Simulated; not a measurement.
# Ba on Au(111): change of the work function, part 2 of 3

Wanted: Δφ(θ) for Ba/Au(111), starting from the fcc site.

Plane-wave DFT, PBE, built-in PAW.

So far, work function, upper face (eV): step 2 (the clean slab) 5.16.

### 3. Adsorbate added, k-mesh 4×4×1, coverage 0.111 ML

System of this step: Ba/Au(111). The cell holds 37 atoms: 36 Au and 1 Ba. Cell: a = 8.655 Å, b = 8.655 Å, c = 28.501 Å, α = 90.0°, β = 90.0°, γ = 60.0°. Vacuum lies along c.

The clean slab as it ended is repeated in the plane and the adsorbate is set on one face; the cell's size fixes the coverage, and the k-mesh shrinks with it to keep the sampling density about even. Adsorbate and upper layers relax, since the dipole depends on the height.

Contents of input.yaml:

```yaml
crystal:
  lattice:
    - [8.6549870016, 0.0, 0.0]
    - [4.3274935008, 7.4954386128, 0.0]
    - [0.0, 0.0, 28.5008266192]
  atoms:
    - { symbol: Au, position: [0.0, 0.0, 0.3157803147] }
    - { symbol: Au, position: [0.1111111111, 0.1111111111, 0.3984301666] }
    - { symbol: Au, position: [0.2222222222, 0.2222222222, 0.4839366552] }
    - { symbol: Au, position: [0.0, 0.0, 0.5716356823] }
    - { symbol: Au, position: [0.0, 0.3333333333, 0.3157803147] }
    - { symbol: Au, position: [0.1111111111, 0.4444444444, 0.3984301666] }
    - { symbol: Au, position: [0.2222222222, 0.5555555556, 0.4839366552] }
    - { symbol: Au, position: [0.0, 0.3333333333, 0.5716356823] }
    - { symbol: Au, position: [0.0, 0.6666666667, 0.3157803147] }
    - { symbol: Au, position: [0.1111111111, 0.7777777778, 0.3984301666] }
    - { symbol: Au, position: [0.2222222222, 0.8888888889, 0.4839366552] }
    - { symbol: Au, position: [0.0, 0.6666666667, 0.5716356823] }
    - { symbol: Au, position: [0.3333333333, 0.0, 0.3157803147] }
    - { symbol: Au, position: [0.4444444444, 0.1111111111, 0.3984301666] }
    - { symbol: Au, position: [0.5555555556, 0.2222222222, 0.4839366552] }
    - { symbol: Au, position: [0.3333333333, 0.0, 0.5716356823] }
    - { symbol: Au, position: [0.3333333333, 0.3333333333, 0.3157803147] }
    - { symbol: Au, position: [0.4444444444, 0.4444444444, 0.3984301666] }
    - { symbol: Au, position: [0.5555555556, 0.5555555556, 0.4839366552] }
    - { symbol: Au, position: [0.3333333333, 0.3333333333, 0.5716356823] }
    - { symbol: Au, position: [0.3333333333, 0.6666666667, 0.3157803147] }
    - { symbol: Au, position: [0.4444444444, 0.7777777778, 0.3984301666] }
    - { symbol: Au, position: [0.5555555556, 0.8888888889, 0.4839366552] }
    - { symbol: Au, position: [0.3333333333, 0.6666666667, 0.5716356823] }
    - { symbol: Au, position: [0.6666666667, 0.0, 0.3157803147] }
    - { symbol: Au, position: [0.7777777778, 0.1111111111, 0.3984301666] }
    - { symbol: Au, position: [0.8888888889, 0.2222222222, 0.4839366552] }
    - { symbol: Au, position: [0.6666666667, 0.0, 0.5716356823] }
    - { symbol: Au, position: [0.6666666667, 0.3333333333, 0.3157803147] }
    - { symbol: Au, position: [0.7777777778, 0.4444444444, 0.3984301666] }
    - { symbol: Au, position: [0.8888888889, 0.5555555556, 0.4839366552] }
    - { symbol: Au, position: [0.6666666667, 0.3333333333, 0.5716356823] }
    - { symbol: Au, position: [0.6666666667, 0.6666666667, 0.3157803147] }
    - { symbol: Au, position: [0.7777777778, 0.7777777778, 0.3984301666] }
    - { symbol: Au, position: [0.8888888889, 0.8888888889, 0.4839366552] }
    - { symbol: Au, position: [0.6666666667, 0.6666666667, 0.5716356823] }
    - { symbol: Ba, position: [0.1111111111, 0.1111111111, 0.6842196853] }
kpoints:
  mp_grid: { grid: [4, 4, 1] }
hamiltonian:
  xc: pbe
scf:
  occupations: { method: fermi_dirac, width: 0.1 }
  convergence: { dr2_threshold: 1.0e-08 }
efield:
  axis: 3
  dipole_correction: true
  ramp_position: 0.97
  ramp_width: 0.06
relax:
  f_tol: 0.02
  max_steps: 60
  constraints:
    - { sites: [0, 1, 4, 5, 8, 9, 12, 13, 16, 17, 20, 21, 24, 25, 28, 29, 32, 33] }
output:
  write_potential: true
  write_density: true
  volumetric_format: npy
```

The run is started by

```bash
> dft run input.yaml --threads 4 --pin off --max-ram 16384MiB --backend cpu --events-out ev --progress --plain --runs-dir out
```

Numbers of over 12 decimals in the logs are rounded to 6 here.

What it wrote:

```text
[...]
Crystal: 37 atoms, lattice volume = 1848.932 Å³
Basis set: ecut = 420 eV, 36149 PW (Γ), exchange–correlation on 120×120×384 points (8 copies of the dense FFT grid, shifted against one another)
Bands: 417, of which v1, the nominal top of the filled ones, is band 347 counted from 1 (346 counted from 0)
Symmetry: 6 space group operations
[...]
k-points: 4 of 16 (time reversal used)
[...]
SCF iter   1: F=—  HF=-479320.723809 eV  |F-HF|=—  |Δ(HF+E_count)|=         —  Δρ=3.29e-3  dr2=5.65e0  ethr=1.77e-3  p=1.101 e·Å  D=1.08e-1 V/Å  ΔV_dip=-3.07 eV  dr2_dipole=6.24e-1  V_vac-E_F(+/−)=1.59/4.66 eV  ⟨swp⟩=7.0  Hψ=6736  notcnv=0  defer=155
[...]
SCF iter  13: F=-479320.543871 eV  HF=-479320.543871 eV  |F-HF|=2.56e-9  |Δ(HF+E_count)|=   1.98e-8  Δρ=2.55e-7  dr2=3.35e-9  ethr=1.44e-12  p=1.067 e·Å  D=1.04e-1 V/Å  ΔV_dip=-2.98 eV  dr2_dipole=1.32e-11  V_vac-E_F(+/−)=2.16/5.13 eV  ⟨swp⟩=9.0  Hψ=11413  notcnv=0
SCF 1 converged in 13 iterations: F = -479320.543871 eV  dr2 = 3.35e-9
[...]
relax step   1: F+E_penalty+E_count = -479320.54387064 eV  Δ(F+E_penalty+E_count) = +0.000e0 eV  max|allowed force component| = 1.785e0 eV/Å  Δτ_max = 0.0000 Å  (13 SCF iters, accepted)
[...]
SCF iter  11: F=-479320.937978 eV  HF=-479320.937978 eV  |F-HF|=8.73e-10  |Δ(HF+E_count)|=  6.98e-10  Δρ=2.02e-7  dr2=2.65e-9  ethr=1.44e-12  p=1.139 e·Å  D=1.11e-1 V/Å  ΔV_dip=-3.18 eV  dr2_dipole=5.27e-10  V_vac-E_F(+/−)=1.96/5.14 eV  ⟨swp⟩=7.2  Hψ=11675  notcnv=0
SCF 2 converged in 11 iterations: F = -479320.937978 eV  dr2 = 2.65e-9
relax step   2: F+E_penalty+E_count = -479320.93797805 eV  Δ(F+E_penalty+E_count) = -3.941e-1 eV  max|allowed force component| = 1.661e0 eV/Å  Δτ_max = 0.1948 Å  (11 SCF iters, accepted)
SCF iter   1: F=—  HF=-479321.270023 eV  |F-HF|=—  |Δ(HF+E_count)|=         —  Δρ=1.41e-3  dr2=8.75e-2  ethr=9.39e-5  p=1.139 e·Å  D=1.11e-1 V/Å  ΔV_dip=-3.18 eV  dr2_dipole=5.92e-3  V_vac-E_F(+/−)=1.97/5.15 eV  ⟨swp⟩=8.8  Hψ=5658  notcnv=0  defer=138
[...]
SCF iter  10: F=-479321.258603 eV  HF=-479321.258603 eV  |F-HF|=6.29e-9  |Δ(HF+E_count)|=   1.51e-8  Δρ=3.15e-7  dr2=5.48e-9  ethr=1.44e-12  p=1.200 e·Å  D=1.17e-1 V/Å  ΔV_dip=-3.35 eV  dr2_dipole=1.97e-10  V_vac-E_F(+/−)=1.79/5.14 eV  ⟨swp⟩=9.2  Hψ=11788  notcnv=0
SCF 3 converged in 10 iterations: F = -479321.258603 eV  dr2 = 5.48e-9
relax step   3: F+E_penalty+E_count = -479321.25860323 eV  Δ(F+E_penalty+E_count) = -3.206e-1 eV  max|allowed force component| = 1.104e0 eV/Å  Δτ_max = 0.1958 Å  (10 SCF iters, accepted)
[...]
relax step   4: F+E_penalty+E_count = -479321.40519025 eV  Δ(F+E_penalty+E_count) = -1.466e-1 eV  max|allowed force component| = 1.442e-1 eV/Å  Δτ_max = 0.1949 Å  (10 SCF iters, accepted)
[...]
relax step   5: F+E_penalty+E_count = -479321.45623920 eV  Δ(F+E_penalty+E_count) = -5.105e-2 eV  max|allowed force component| = 4.808e-2 eV/Å  Δτ_max = 0.1281 Å  (9 SCF iters, accepted)
[...]
relax step   6: F+E_penalty+E_count = -479321.45895001 eV  Δ(F+E_penalty+E_count) = -2.711e-3 eV  max|allowed force component| = 4.756e-2 eV/Å  Δτ_max = 0.0481 Å  (9 SCF iters, accepted)
SCF iter   1: F=—  HF=-479321.458176 eV  |F-HF|=—  |Δ(HF+E_count)|=         —  Δρ=3.76e-4  dr2=3.30e-3  ethr=3.58e-6  p=1.153 e·Å  D=1.13e-1 V/Å  ΔV_dip=-3.22 eV  dr2_dipole=4.84e-4  V_vac-E_F(+/−)=1.92/5.14 eV  ⟨swp⟩=6.0  Hψ=4329  notcnv=0  defer=60
[...]
SCF iter   8: F=-479321.460222 eV  HF=-479321.460222 eV  |F-HF|=6.64e-9  |Δ(HF+E_count)|=   2.69e-8  Δρ=1.92e-7  dr2=1.53e-9  ethr=1.44e-12  p=1.159 e·Å  D=1.13e-1 V/Å  ΔV_dip=-3.23 eV  dr2_dipole=2.88e-11  V_vac-E_F(+/−)=1.91/5.14 eV  ⟨swp⟩=9.0  Hψ=11324  notcnv=0
SCF 7 converged in 8 iterations: F = -479321.460222 eV  dr2 = 1.53e-9
[...]
relax step   7: F+E_penalty+E_count = -479321.46022171 eV  Δ(F+E_penalty+E_count) = -1.272e-3 eV  max|allowed force component| = 1.803e-2 eV/Å  Δτ_max = 0.0173 Å  (8 SCF iters, accepted)
NSCF: frozen V_eff on 4 k-points
[...]
SCF converged after 8 iterations
Free energy (F): -479321.460222 eV
[...]
Internal energy: -479320.813173 eV  (E = F + TS)
E sigma→0 (E₀):  -479321.136698 eV
Entropy (-TS):   -0.647048 eV (-17.488 meV/atom)
Fermi energy:    4.789986 eV
Dipole field:    D = 0.113455 V/Å  (p = 1.159267 e·Å, saw-weighted, corrected)
Work function:   Φ+ = 1.9054 eV   Φ− = 5.1390 eV
[...]
--- Forces (eV/Å), atoms counted from 1 ---
  atom   1  Au     0.01039541     0.00600180    -0.51647781
  atom   2  Au    -0.00000000     0.00000000     0.43723425
  atom   3  Au    -0.00343429    -0.00198279    -0.00084071
  atom   4  Au     0.00553602     0.00319622     0.00734586
  atom   5  Au     0.00000000    -0.01200359    -0.51647781
  atom   6  Au     0.04736147     0.00885184     0.50982357
  atom   7  Au    -0.00145337     0.00083910    -0.00047934
  atom   8  Au    -0.00000000    -0.00639244     0.00734586
  atom   9  Au    -0.01399614     0.00808068    -0.48970900
  atom  10  Au     0.01601481    -0.04544216     0.50982357
  atom  11  Au    -0.00000000     0.00396558    -0.00084071
  atom  12  Au     0.00010776    -0.00006222     0.00185517
  atom  13  Au    -0.01039541     0.00600180    -0.51647781
  atom  14  Au     0.03134666     0.03659032     0.50982357
  atom  15  Au    -0.00000000    -0.00167820    -0.00047934
  atom  16  Au    -0.00553602     0.00319622     0.00734586
  atom  17  Au    -0.00321153    -0.00185418    -0.48774679
  atom  18  Au    -0.00000000     0.00000000     0.59910307
  atom  19  Au     0.00145337     0.00083910    -0.00047934
  atom  20  Au    -0.00175632    -0.00101401     0.00004960
  atom  21  Au     0.00000000     0.00370835    -0.48774679
  atom  22  Au    -0.01601481    -0.04544216     0.50982357
  atom  23  Au     0.00403782    -0.00233123    -0.00200661
  atom  24  Au    -0.00000000     0.00202802     0.00004960
  atom  25  Au     0.00000000    -0.01616135    -0.48970900
  atom  26  Au    -0.03134666     0.03659032     0.50982357
  atom  27  Au     0.00343429    -0.00198279    -0.00084071
  atom  28  Au    -0.00000000     0.00012443     0.00185517
  atom  29  Au     0.00321153    -0.00185418    -0.48774679
  atom  30  Au    -0.04736147     0.00885184     0.50982357
  atom  31  Au     0.00000000     0.00466247    -0.00200661
  atom  32  Au     0.00175632    -0.00101401     0.00004960
  atom  33  Au     0.01399614     0.00808068    -0.48970900
  atom  34  Au    -0.00000000    -0.00000000     0.38678195
  atom  35  Au    -0.00403782    -0.00233123    -0.00200661
  atom  36  Au    -0.00010776    -0.00006222     0.00185517
  atom  37  Ba     0.00000000    -0.00000000    -0.01803216
  max |Σ_I F_I| component: 3.20e-7 eV/Å
--- Band table (eV) ---
  k-point 0: bands = [... 343 lower, 3.1532, 3.7185, 3.7185, 3.8670, 3.8722, 3.8722, 3.8982, 4.5211, ... 66 higher]
  k-point 1: bands = [... 343 lower, 3.6440, 3.6615, 3.6925, 3.8874, 4.6821, 4.7049, 4.9883, 5.0334, ... 66 higher]
  k-point 2: bands = [... 343 lower, 4.7846, 4.7869, 4.8019, 4.8068, 5.2386, 5.2412, 5.2649, 5.2791, ... 66 higher]
  k-point 3: bands = [... 343 lower, 4.7199, 4.7606, 4.7986, 4.8015, 4.8067, 4.8242, 5.2439, 5.2785, ... 66 higher]
--- Relaxed structure (7 steps of the walk, 7 accepted, 0 SCFs on fresh bases) ---
  F+E_penalty+E_count = -479321.46022171 eV   max|allowed force component| = 1.803e-2 eV/Å
  atoms:
    - { symbol: Au, position: [1.111111328069972e-11, 1.1111113280699722e-11, 0.3157803147] }
    - { symbol: Au, position: [0.111111, 0.111111, 0.3984301666] }
    - { symbol: Au, position: [0.222828, 0.222828, 0.483810] }
    - { symbol: Au, position: [-0.00421282, -0.00421282, 0.570362] }
    - { symbol: Au, position: [1.1111084274872951e-11, 0.333333, 0.3157803147] }
    - { symbol: Au, position: [0.111111, 0.444444, 0.3984301666] }
    - { symbol: Au, position: [0.223132, 0.555101, 0.485847] }
    - { symbol: Au, position: [-0.00421282, 0.341759, 0.570362] }
    - { symbol: Au, position: [-2.2222224060897133e-11, 0.666667, 0.3157803147] }
    - { symbol: Au, position: [0.111111, 0.777778, 0.3984301666] }
    - { symbol: Au, position: [0.222828, 0.887677, 0.483810] }
    - { symbol: Au, position: [0.000566303, 0.666384, 0.576026] }
    - { symbol: Au, position: [0.333333, 1.1111113280699722e-11, 0.3157803147] }
    - { symbol: Au, position: [0.444444, 0.111111, 0.3984301666] }
    - { symbol: Au, position: [0.555101, 0.223132, 0.485847] }
    - { symbol: Au, position: [0.341759, -0.00421282, 0.570362] }
    - { symbol: Au, position: [0.333333, 0.333333, 0.3157803147] }
    - { symbol: Au, position: [0.444444, 0.444444, 0.3984301666] }
    - { symbol: Au, position: [0.555101, 0.555101, 0.485847] }
    - { symbol: Au, position: [0.333234, 0.333234, 0.577390] }
    - { symbol: Au, position: [0.333333, 0.666667, 0.3157803147] }
    - { symbol: Au, position: [0.444444, 0.777778, 0.3984301666] }
    - { symbol: Au, position: [0.557389, 0.887972, 0.483657] }
    - { symbol: Au, position: [0.333234, 0.666866, 0.577390] }
    - { symbol: Au, position: [0.666667, -2.2222204306928902e-11, 0.3157803147] }
    - { symbol: Au, position: [0.777778, 0.111111, 0.3984301666] }
    - { symbol: Au, position: [0.887677, 0.222828, 0.483810] }
    - { symbol: Au, position: [0.666384, 0.000566303, 0.576026] }
    - { symbol: Au, position: [0.666667, 0.333333, 0.3157803147] }
    - { symbol: Au, position: [0.777778, 0.444444, 0.3984301666] }
    - { symbol: Au, position: [0.887972, 0.557389, 0.483657] }
    - { symbol: Au, position: [0.666866, 0.333234, 0.577390] }
    - { symbol: Au, position: [0.666667, 0.666667, 0.3157803147] }
    - { symbol: Au, position: [0.777778, 0.777778, 0.3984301666] }
    - { symbol: Au, position: [0.887972, 0.887972, 0.483657] }
    - { symbol: Au, position: [0.666384, 0.666384, 0.576026] }
    - { symbol: Ba, position: [0.111111, 0.111111, 0.658911] }
```

Elapsed: 23 min, on 4 threads of Arm Neoverse V1, shared host; peak memory 9.9 GiB.

The steps of the relaxation:

```csv
step,energy less that of the first step (eV),largest force component (eV/Å)
1,0.0000,1.7847
2,-0.3941,1.6606
3,-0.7147,1.1036
4,-0.8613,0.1442
5,-0.9124,0.0481
6,-0.9151,0.0476
7,-0.9164,0.0180
```

Forces are held to the 6 operations that the run works with; a distortion that breaks them can't arise in this run.

The atoms that moved most (Å):

| atom | dx | dy | dz | length |
| --- | --- | --- | --- | --- |
| Ba37 | 0.000 | 0.000 | -0.721 | 0.721 |
| Au24 | 0.000 | 0.001 | 0.164 | 0.164 |
| Au20 | -0.001 | -0.001 | 0.164 | 0.164 |
| Au32 | 0.001 | -0.001 | 0.164 | 0.164 |
| Au28 | 0.000 | 0.004 | 0.125 | 0.125 |
| Au12 | 0.004 | -0.002 | 0.125 | 0.125 |
| Au36 | -0.004 | -0.002 | 0.125 | 0.125 |
| Au8 | 0.000 | 0.063 | -0.036 | 0.073 |

The relaxed structure:

```xyz
37
Lattice="8.6550 0.0000 0.0000 4.3275 7.4954 0.0000 0.0000 0.0000 28.5008" Properties=species:S:1:pos:R:3
Au    0.0000    0.0000    9.0000
Au    1.4425    0.8328   11.3556
Au    2.8929    1.6702   13.7890
Au   -0.0547   -0.0316   16.2558
Au    1.4425    2.4985    9.0000
Au    2.8850    3.3313   11.3556
Au    4.3334    4.1607   13.8471
Au    1.4425    2.5616   16.2558
Au    2.8850    4.9970    9.0000
Au    4.3275    5.8298   11.3556
Au    5.7700    6.6535   13.7890
Au    2.8887    4.9948   16.4172
Au    2.8850    0.0000    9.0000
Au    4.3275    0.8328   11.3556
Au    5.7700    1.6725   13.8471
Au    2.9397   -0.0316   16.2558
Au    4.3275    2.4985    9.0000
Au    5.7700    3.3313   11.3556
Au    7.2066    4.1607   13.8471
Au    4.3262    2.4977   16.4561
Au    5.7700    4.9970    9.0000
Au    7.2125    5.8298   11.3556
Au    8.6669    6.6557   13.7846
Au    5.7700    4.9985   16.4561
Au    5.7700    0.0000    9.0000
Au    7.2125    0.8328   11.3556
Au    8.6471    1.6702   13.7890
Au    5.7700    0.0042   16.4172
Au    7.2125    2.4985    9.0000
Au    8.6550    3.3313   11.3556
Au   10.0975    4.1779   13.7846
Au    7.2138    2.4977   16.4561
Au    8.6550    4.9970    9.0000
Au   10.0975    5.8298   11.3556
Au   11.5281    6.6557   13.7846
Au    8.6513    4.9948   16.4172
Ba    1.4425    0.8328   18.7795
```

Numbers from this step:

```yaml
energy_at_zero_smearing: -479321.1367 eV
work_function_upper_face: 1.905 eV
work_function_lower_face: 5.139 eV
dipole_along_the_normal: 1.159 e·Å
step_between_the_vacuum_levels: -3.234 eV
```

Running mean over 2.356 Å of the planar mean; the ramp of the sawtooth is left out. Electron's electrostatic potential energy less the Fermi level against z:

| z (Å) | electron's electrostatic potential energy less the Fermi level (eV) |
| --- | --- |
| 4 | 5.14 |
| 5 | 5.13 |
| 6 | 5.08 |
| 7 | 4.08 |
| 8 | -3.41 |
| 9 | -8.24 |
| 10 | -8.61 |
| 11 | -8.70 |
| 12 | -8.17 |
| 13 | -7.96 |
| 14 | -8.36 |
| 15 | -6.70 |
| 16 | -7.98 |
| 17 | -6.90 |
| 18 | -0.435 |
| 19 | 0.962 |
| 20 | 1.21 |
| 21 | 1.79 |
| 22 | 1.89 |
| 23 | 1.90 |
| 24 | 1.90 |
| 25 | 1.91 |

The relaxation took 7 steps and lowered the energy by 0.92 eV; the largest force on the free atoms ends at 0.018 eV/Å.

The covered face has 1.91 eV, -3.26 eV against the clean one; the bare back face has moved by +0.05 eV, a measure of how thin the slab is.

(Continued in part 3 of 3.)

[Logs are printed without paths, hosts, clocks, repeated set-up lines and the standing remarks that a program may print on its own settings, such as how far it seeks lower states.]

[Hosts, paths, dates, database ids (printed as entryN), source tags and the programs' standing remarks are cut or masked in the printed files.]

[Maps of the electrostatic potential energy from the program leave out the sawtooth potential of an applied field or a dipole correction, so their vacuum need not be flat; planar profiles and work functions include it.]
